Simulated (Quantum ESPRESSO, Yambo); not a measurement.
# BP (honeycomb monolayer): the gap under biaxial strain, part 2 of 2

Does PBE give the same change of gap under biaxial strain as G0W0? The case is BP (honeycomb monolayer).

Quantum ESPRESSO 7.5 and Yambo 5.3.0; PBE and many-body steps on it, plane waves. Known limits of the many-body steps: not at the basis limit; bindings not settled in the k mesh.

So far. Step 7 (G0W0, strain -1 %): The gap on the mesh goes from 0.87 eV to 1.77 eV, a correction of +0.91 eV. Step 8 (Excitons, strain -1 %): The lowest state lies at 0.947 eV, 0.825 eV under the direct gap.

## 9. G0W0, strain +1 %

This step: G0W0 on PBE, plane waves, norm-conserving pseudopotentials.

The cell differs from the one that the last finished run ended in (a 3.181 → 3.245 Å, b 3.181 → 3.245 Å).

File gw9.in:

```
HF_and_locXC
gw0
dyson
ppa
em1d
rim_cut
rim_w
RandQpts= 3000000
RandGvec= 100 RL
CUTGeo= "slab z"
RandGvecW= 9 RL
EXXRLvcs= 68 Ry
VXCRLvcs= 272 Ry
Chimod= "HARTREE"
% BndsRnXp
 1 | 62 |
%
NGsBlkXp= 331 RL
% LongDrXp
 1 | 1 | 0 |
%
% GbndRnge
 1 | 62 |
%
DysSolver= "n"
ExtendOut
PPAPntXp= 27.21138 eV
% QPkrange
 7 | 7 | 3 | 6 |
 1 | 1 | 3 | 6 |
%
```

The run is started by

```
> OMP_NUM_THREADS=2 mpirun -n 2 yambo -F gw9.in -J gw9 -C gw9 > gw9.log
```

The program printed:

```text
 Yambo, version 5.3.0

 [02] CORE Variables Setup
 =========================

  [... cell, symmetries and grids as in the set-up ...]

  [02.05] Energies & Occupations
  ==============================

  [X] === General ===
  [X] Electronic Temperature                        :  0.000000  0.000000 [eV K]
  [X] Bosonic    Temperature                        :  0.000000  0.000000 [eV K]
  [X] Finite Temperature mode                       : no
  [X] El. density                                   :  0.62657E+23 [cm-3]
[...]
QP @ state[ 1 ] b range                          :   3   6
  QP @ state[ 2 ] K range                          :   7   7
  QP @ state[ 2 ] b range                          :   3   6
  GF energies kind                                 : Perdew, Burke & Ernzerhof(X)+Perdew, Burke & Ernzerhof(C)
  GF WF`s kind                                     : Perdew, Burke & Ernzerhof(X)+Perdew, Burke & Ernzerhof(C)
  Xs energies kind                                 : Perdew, Burke & Ernzerhof(X)+Perdew, Burke & Ernzerhof(C)
  Xs WF`s kind                                     : Perdew, Burke & Ernzerhof(X)+Perdew, Burke & Ernzerhof(C)

 [14] Game Over & Game summary
```

Numbers from this step:

| Item | Value |
| --- | --- |
| G0W0 gap on the points computed | 1.908 eV |
| starting gap on the mesh | 0.9282 eV |
| k of the valence top | 0.3333, 0.3333, 0 |
| k of the conduction bottom | 0.3333, 0.3333, 0 |
| least direct G0W0 gap on the computed points | 1.908 eV |

The gap on the mesh goes from 0.93 eV to 1.91 eV, a correction of +0.98 eV.

Again on this cell's own states.

## 10. Excitons, strain +1 %

This step: Bethe-Salpeter equation on PBE with a scissors shift, plane waves, norm-conserving pseudopotentials.

File bse10.in:

```
optics
bss
bse
em1s
dipoles
rim_cut
rim_w
RandQpts= 3000000
RandGvec= 100 RL
CUTGeo= "slab z"
RandGvecW= 9 RL
Chimod= "HARTREE"
BSKmod= "SEX"
BSEmod= "resonant"
BSSmod= "d"
BSENGexx= 30 Ry
BSENGBlk= 4 Ry
% BSEQptR
 1 | 1 |
%
% BSEBands
 3 | 5 |
%
% BEnRange
 0 | 4 | eV
%
% BDmRange
 0.05 | 0.05 | eV
%
BEnSteps= 81
% BLongDir
 1 | 0 | 0 |
%
% BndsRnXs
 1 | 19 |
%
NGsBlkXs= 4 Ry
% LongDrXs
 1 | 1 | 0 |
%
% KfnQP_E
 0.98 | 1.0 | 1.0 |
%
WRbsWF
FFTGvecs= 31 Ry
```

The run is started by

```
> OMP_NUM_THREADS=2 mpirun -n 2 yambo -F bse10.in -J bse10 -C bse10 > bse10.log
```

The program printed:

```text
 Yambo, version 5.3.0

 [02] CORE Variables Setup
 =========================

  [... cell, symmetries and grids as in the set-up ...]

  [02.05] Energies & Occupations
  ==============================

  [X] === General ===
  [X] Electronic Temperature                        :  0.000000  0.000000 [eV K]
  [X] Bosonic    Temperature                        :  0.000000  0.000000 [eV K]
  [X] Finite Temperature mode                       : no
  [X] El. density                                   :  0.62657E+23 [cm-3]
[...]
< -Wc [G = 5,G`=0] > 0.218087E-3  0.00000 * < -Wc [G = 6,G`=0] >-0.877875E-4  0.00000
     < -Wc [G = 7,G`=0] >-0.877875E-4  0.00000 * < -Wc [G = 8,G`=0] > 0.537097E-6  0.00000
     < -Wc [G = 9,G`=0] > 0.537097E-6  0.00000

    [09.01.05.04] Screened interaction header I/O
    =============================================

    [09.01.05.05] Main kernel loop
    ==============================

    [09.01.05.06] Wave-Function Phases
    ==================================

    [BSE] WF phases found       :  76.98413 [o/o]

   [09.01.06] BSE solver(s) @q1
   ============================

   [09.01.07] Diago Solver @q1
   ===========================

 [12] Game Over & Game summary
```

This step gave:

```yaml
transitions_in_the_window: 72
direct_gap_of_the_transition_levels: 1.908 eV
lowest_state: 1.013 eV
first_strong_exciton_over_a_fiftieth_of_the_strongest_listed: 1.013 eV
binding_of_the_lowest_state_below_the_direct_gap: 0.8953 eV
```

The lowest state lies at 1.013 eV, 0.895 eV under the direct gap.

## 11. G0W0, strain -2 %

This step: G0W0 on PBE, plane waves, norm-conserving pseudopotentials.

The cell differs from the one that the last finished run ended in (a 3.245 → 3.149 Å, b 3.245 → 3.149 Å).

gw3.in is the same as gw9.in of step 9.

The run is started by

```
> OMP_NUM_THREADS=2 mpirun -n 2 yambo -F gw3.in -J gw3 -C gw3 > gw3.log
```

The program printed:

```text
 Yambo, version 5.3.0

 [02] CORE Variables Setup
 =========================

  [... cell, symmetries and grids as in the set-up ...]

  [02.05] Energies & Occupations
  ==============================

  [X] === General ===
  [X] Electronic Temperature                        :  0.000000  0.000000 [eV K]
  [X] Bosonic    Temperature                        :  0.000000  0.000000 [eV K]
  [X] Finite Temperature mode                       : no
  [X] El. density                                   :  0.66551E+23 [cm-3]
[...]
QP @ state[ 1 ] b range                          :   3   6
  QP @ state[ 2 ] K range                          :   7   7
  QP @ state[ 2 ] b range                          :   3   6
  GF energies kind                                 : Perdew, Burke & Ernzerhof(X)+Perdew, Burke & Ernzerhof(C)
  GF WF`s kind                                     : Perdew, Burke & Ernzerhof(X)+Perdew, Burke & Ernzerhof(C)
  Xs energies kind                                 : Perdew, Burke & Ernzerhof(X)+Perdew, Burke & Ernzerhof(C)
  Xs WF`s kind                                     : Perdew, Burke & Ernzerhof(X)+Perdew, Burke & Ernzerhof(C)

 [14] Game Over & Game summary
```

This step gave:

- G0W0 gap on the points computed: 1.693 eV
- starting gap on the mesh: 0.8304 eV
- k of the valence top: 0.3333, 0.3333, 0
- k of the conduction bottom: 0.3333, 0.3333, 0
- least direct G0W0 gap on the computed points: 1.693 eV

The gap on the mesh goes from 0.83 eV to 1.69 eV, a correction of +0.86 eV.

Again on this cell's own states.

## 12. Excitons, strain -2 %

This step: Bethe-Salpeter equation on PBE with a scissors shift, plane waves, norm-conserving pseudopotentials.

bse4.in, as its differences from bse10.in of step 10:

```diff
@@ -34,3 +34,3 @@
 % BndsRnXs
- 1 | 19 |
+ 1 | 18 |
 %
@@ -41,3 +41,3 @@
 % KfnQP_E
- 0.98 | 1.0 | 1.0 |
+ 0.862 | 1.0 | 1.0 |
 %
```

The run is started by

```
> OMP_NUM_THREADS=2 mpirun -n 2 yambo -F bse4.in -J bse4 -C bse4 > bse4.log
```

The program printed:

```text
 Yambo, version 5.3.0

 [02] CORE Variables Setup
 =========================

  [... cell, symmetries and grids as in the set-up ...]

  [02.05] Energies & Occupations
  ==============================

  [X] === General ===
  [X] Electronic Temperature                        :  0.000000  0.000000 [eV K]
  [X] Bosonic    Temperature                        :  0.000000  0.000000 [eV K]
  [X] Finite Temperature mode                       : no
  [X] El. density                                   :  0.66551E+23 [cm-3]
[...]
< -Wc [G = 5,G`=0] > 0.238565E-3  0.00000 * < -Wc [G = 6,G`=0] >-0.965569E-4  0.00000
     < -Wc [G = 7,G`=0] >-0.965569E-4  0.00000 * < -Wc [G = 8,G`=0] > 0.132677E-5  0.00000
     < -Wc [G = 9,G`=0] > 0.132677E-5  0.00000

    [09.01.05.04] Screened interaction header I/O
    =============================================

    [09.01.05.05] Main kernel loop
    ==============================

    [09.01.05.06] Wave-Function Phases
    ==================================

    [BSE] WF phases found       :  75.39683 [o/o]

   [09.01.06] BSE solver(s) @q1
   ============================

   [09.01.07] Diago Solver @q1
   ===========================

 [12] Game Over & Game summary
```

This step gave:

* transitions in the window: 72
* direct gap of the transition levels: 1.692 eV
* lowest state: 0.9097 eV
* first strong exciton (over a fiftieth of the strongest listed): 0.9097 eV
* binding of the lowest state below the direct gap: 0.7827 eV

The lowest state lies at 0.910 eV, 0.783 eV under the direct gap.

## 13. G0W0, strain +2 %

This step: G0W0 on PBE, plane waves, norm-conserving pseudopotentials.

The cell differs from the one that the last finished run ended in (a 3.149 → 3.277 Å, b 3.149 → 3.277 Å).

gw5.in is the same as gw3.in of step 11.

The run is started by

```
> OMP_NUM_THREADS=2 mpirun -n 2 yambo -F gw5.in -J gw5 -C gw5 > gw5.log
```

The program printed:

```text
 Yambo, version 5.3.0

 [02] CORE Variables Setup
 =========================

  [... cell, symmetries and grids as in the set-up ...]

  [02.05] Energies & Occupations
  ==============================

  [X] === General ===
  [X] Electronic Temperature                        :  0.000000  0.000000 [eV K]
  [X] Bosonic    Temperature                        :  0.000000  0.000000 [eV K]
  [X] Finite Temperature mode                       : no
  [X] El. density                                   :  0.61434E+23 [cm-3]
[...]
QP @ state[ 1 ] b range                          :   3   6
  QP @ state[ 2 ] K range                          :   7   7
  QP @ state[ 2 ] b range                          :   3   6
  GF energies kind                                 : Perdew, Burke & Ernzerhof(X)+Perdew, Burke & Ernzerhof(C)
  GF WF`s kind                                     : Perdew, Burke & Ernzerhof(X)+Perdew, Burke & Ernzerhof(C)
  Xs energies kind                                 : Perdew, Burke & Ernzerhof(X)+Perdew, Burke & Ernzerhof(C)
  Xs WF`s kind                                     : Perdew, Burke & Ernzerhof(X)+Perdew, Burke & Ernzerhof(C)

 [14] Game Over & Game summary
```

Numbers from this step:

| Property | Result |
| --- | --- |
| G0W0 gap on the points computed | 1.964 eV |
| starting gap on the mesh | 0.9551 eV |
| k of the valence top | 0.3333, 0.3333, 0 |
| k of the conduction bottom | 0.3333, 0.3333, 0 |
| least direct G0W0 gap on the computed points | 1.964 eV |

The gap on the mesh goes from 0.96 eV to 1.96 eV, a correction of +1.01 eV.

Again on this cell's own states.

## 14. Excitons, strain +2 %

This step: Bethe-Salpeter equation on PBE with a scissors shift, plane waves, norm-conserving pseudopotentials.

bse6.in, as its differences from bse4.in of step 12:

```diff
@@ -34,3 +34,3 @@
 % BndsRnXs
- 1 | 18 |
+ 1 | 19 |
 %
@@ -41,3 +41,3 @@
 % KfnQP_E
- 0.862 | 1.0 | 1.0 |
+ 1.009 | 1.0 | 1.0 |
 %
```

The run is started by

```
> OMP_NUM_THREADS=2 mpirun -n 2 yambo -F bse6.in -J bse6 -C bse6 > bse6.log
```

The program printed:

```text
 Yambo, version 5.3.0

 [02] CORE Variables Setup
 =========================

  [... cell, symmetries and grids as in the set-up ...]

  [02.05] Energies & Occupations
  ==============================

  [X] === General ===
  [X] Electronic Temperature                        :  0.000000  0.000000 [eV K]
  [X] Bosonic    Temperature                        :  0.000000  0.000000 [eV K]
  [X] Finite Temperature mode                       : no
  [X] El. density                                   :  0.61434E+23 [cm-3]
[...]
< -Wc [G = 5,G`=0] > 0.212322E-3  0.00000 * < -Wc [G = 6,G`=0] >-0.860482E-4  0.00000
     < -Wc [G = 7,G`=0] >-0.860482E-4  0.00000 * < -Wc [G = 8,G`=0] > 0.572393E-6  0.00000
     < -Wc [G = 9,G`=0] > 0.572393E-6  0.00000

    [09.01.05.04] Screened interaction header I/O
    =============================================

    [09.01.05.05] Main kernel loop
    ==============================

    [09.01.05.06] Wave-Function Phases
    ==================================

    [BSE] WF phases found       :  74.60317 [o/o]

   [09.01.06] BSE solver(s) @q1
   ============================

   [09.01.07] Diago Solver @q1
   ===========================

 [12] Game Over & Game summary
```

This step gave:

```
transitions in the window                                      : 72
direct gap of the transition levels                            : 1.964 eV
lowest state                                                   : 1.041 eV
first strong exciton (over a fiftieth of the strongest listed) : 1.041 eV
binding of the lowest state below the direct gap               : 0.9236 eV
```

The lowest state lies at 1.041 eV, 0.924 eV under the direct gap.

## 15. G0W0, strain +4 %

This step: G0W0 on PBE, plane waves, norm-conserving pseudopotentials.

The cell differs from the one that the last finished run ended in (a 3.277 → 3.342 Å, b 3.277 → 3.342 Å).

gw11.in is the same as gw5.in of step 13.

The run is started by

```
> OMP_NUM_THREADS=2 mpirun -n 2 yambo -F gw11.in -J gw11 -C gw11 > gw11.log
```

The program printed:

```text
 Yambo, version 5.3.0

 [02] CORE Variables Setup
 =========================

  [... cell, symmetries and grids as in the set-up ...]

  [02.05] Energies & Occupations
  ==============================

  [X] === General ===
  [X] Electronic Temperature                        :  0.000000  0.000000 [eV K]
  [X] Bosonic    Temperature                        :  0.000000  0.000000 [eV K]
  [X] Finite Temperature mode                       : no
  [X] El. density                                   :  0.59094E+23 [cm-3]
[...]
QP @ state[ 1 ] b range                          :   3   6
  QP @ state[ 2 ] K range                          :   7   7
  QP @ state[ 2 ] b range                          :   3   6
  GF energies kind                                 : Perdew, Burke & Ernzerhof(X)+Perdew, Burke & Ernzerhof(C)
  GF WF`s kind                                     : Perdew, Burke & Ernzerhof(X)+Perdew, Burke & Ernzerhof(C)
  Xs energies kind                                 : Perdew, Burke & Ernzerhof(X)+Perdew, Burke & Ernzerhof(C)
  Xs WF`s kind                                     : Perdew, Burke & Ernzerhof(X)+Perdew, Burke & Ernzerhof(C)

 [14] Game Over & Game summary
```

Numbers from this step:

* G0W0 gap on the points computed: 2.056 eV
* starting gap on the mesh: 1.001 eV
* k of the valence top: 0.3333, 0.3333, 0
* k of the conduction bottom: 0.3333, 0.3333, 0
* least direct G0W0 gap on the computed points: 2.056 eV

The gap on the mesh goes from 1.00 eV to 2.06 eV, a correction of +1.05 eV.

Again on this cell's own states.

## 16. Excitons, strain +4 %

This step: Bethe-Salpeter equation on PBE with a scissors shift, plane waves, norm-conserving pseudopotentials.

bse12.in, as its differences from bse6.in of step 14:

```diff
@@ -34,3 +34,3 @@
 % BndsRnXs
- 1 | 19 |
+ 1 | 20 |
 %
@@ -41,3 +41,3 @@
 % KfnQP_E
- 1.009 | 1.0 | 1.0 |
+ 1.055 | 1.0 | 1.0 |
 %
```

The run is started by

```
> OMP_NUM_THREADS=2 mpirun -n 2 yambo -F bse12.in -J bse12 -C bse12 > bse12.log
```

The program printed:

```text
 Yambo, version 5.3.0

 [02] CORE Variables Setup
 =========================

  [... cell, symmetries and grids as in the set-up ...]

  [02.05] Energies & Occupations
  ==============================

  [X] === General ===
  [X] Electronic Temperature                        :  0.000000  0.000000 [eV K]
  [X] Bosonic    Temperature                        :  0.000000  0.000000 [eV K]
  [X] Finite Temperature mode                       : no
  [X] El. density                                   :  0.59094E+23 [cm-3]
[...]
< -Wc [G = 5,G`=0] > 0.200928E-3  0.00000 * < -Wc [G = 6,G`=0] >-0.821265E-4  0.00000
     < -Wc [G = 7,G`=0] >-0.821265E-4  0.00000 * < -Wc [G = 8,G`=0] > 0.539432E-6  0.00000
     < -Wc [G = 9,G`=0] > 0.539432E-6  0.00000

    [09.01.05.04] Screened interaction header I/O
    =============================================

    [09.01.05.05] Main kernel loop
    ==============================

    [09.01.05.06] Wave-Function Phases
    ==================================

    [BSE] WF phases found       :  76.98413 [o/o]

   [09.01.06] BSE solver(s) @q1
   ============================

   [09.01.07] Diago Solver @q1
   ===========================

 [12] Game Over & Game summary
```

This step gave:

```yaml
transitions_in_the_window: 72
direct_gap_of_the_transition_levels: 2.056 eV
lowest_state: 1.086 eV
first_strong_exciton_over_a_fiftieth_of_the_strongest_listed: 1.086 eV
binding_of_the_lowest_state_below_the_direct_gap: 0.9697 eV
```

The lowest state lies at 1.086 eV, 0.970 eV under the direct gap.

## 17. The series

One mesh (6×6×1), Godby-Needs plasmon pole, 62 bands in every cell; biaxial strain per length. Fractional positions are the same in all cells. Bindings count from the shifted direct gap of the exciton run. Plane waves in the screening: 331, 331, 331, 331, 331 and 341.

```csv
strain (%),PBE gap (eV),G0W0 gap (eV),least direct G0W0 gap (eV),G0W0 edges,lowest exciton (eV),binding (eV)
-2,0.830,1.693,1.693,"(0.333, 0.333, 0.000) to (0.333, 0.333, 0.000)",0.910,0.783
-1,0.866,1.772,1.772,"(0.333, 0.333, 0.000) to (0.333, 0.333, 0.000)",0.947,0.825
+0,0.899,1.844,1.844,"(0.333, 0.333, 0.000) to (0.333, 0.333, 0.000)",0.981,0.863
+1,0.928,1.908,1.908,"(0.333, 0.333, 0.000) to (0.333, 0.333, 0.000)",1.013,0.895
+2,0.955,1.964,1.964,"(0.333, 0.333, 0.000) to (0.333, 0.333, 0.000)",1.041,0.924
+4,1.001,2.056,2.056,"(0.333, 0.333, 0.000) to (0.333, 0.333, 0.000)",1.086,0.970
```

## 18. Outcome

```json
{
  "slope under compression": "+34 (PBE) and +76 (G0W0) meV per %",
  "slope under tension": "+25 (PBE) and +52 (G0W0) meV per %",
  "GW settings, unstrained cell": "6×6×1 mesh, 62 bands",
  "known limits": "not at the basis limit"
}
```

In words: On the side of compression the slopes of gap against strain are +34 (PBE) and +76 (G0W0) meV per %. On the side of tension the slopes of gap against strain are +25 (PBE) and +52 (G0W0) meV per %. The lowest exciton goes from 0.91 eV to 1.09 eV and its binding from 0.78 eV to 0.97 eV, on one mesh that does not settle the binding. Gaps are read on the mesh, so a valley between its points is missed. Bands and cutoff are finite, so the gap is not at the basis limit. The miss can reach some tenths of an eV and take either sign; the mesh is an error of its own. In the G0W0 run levels were corrected at 2 k points alone, so a gap called «on the mesh» is the least over those, and an edge elsewhere would be missed.

[Paths, hosts, dates, memory and timing lines, banners, echoed tables and standing remarks are left out of the program output.]

[Logs are printed without paths, hosts, clocks, repeated set-up lines and the standing remarks that a program may print on its own settings, such as how far it seeks lower states.]

[Runs of the session that timed out or met a known fault of the program may be left out.]

[Hosts, paths, dates, database ids (printed as entryN), source tags and the programs' standing remarks are cut or masked in the printed files.]
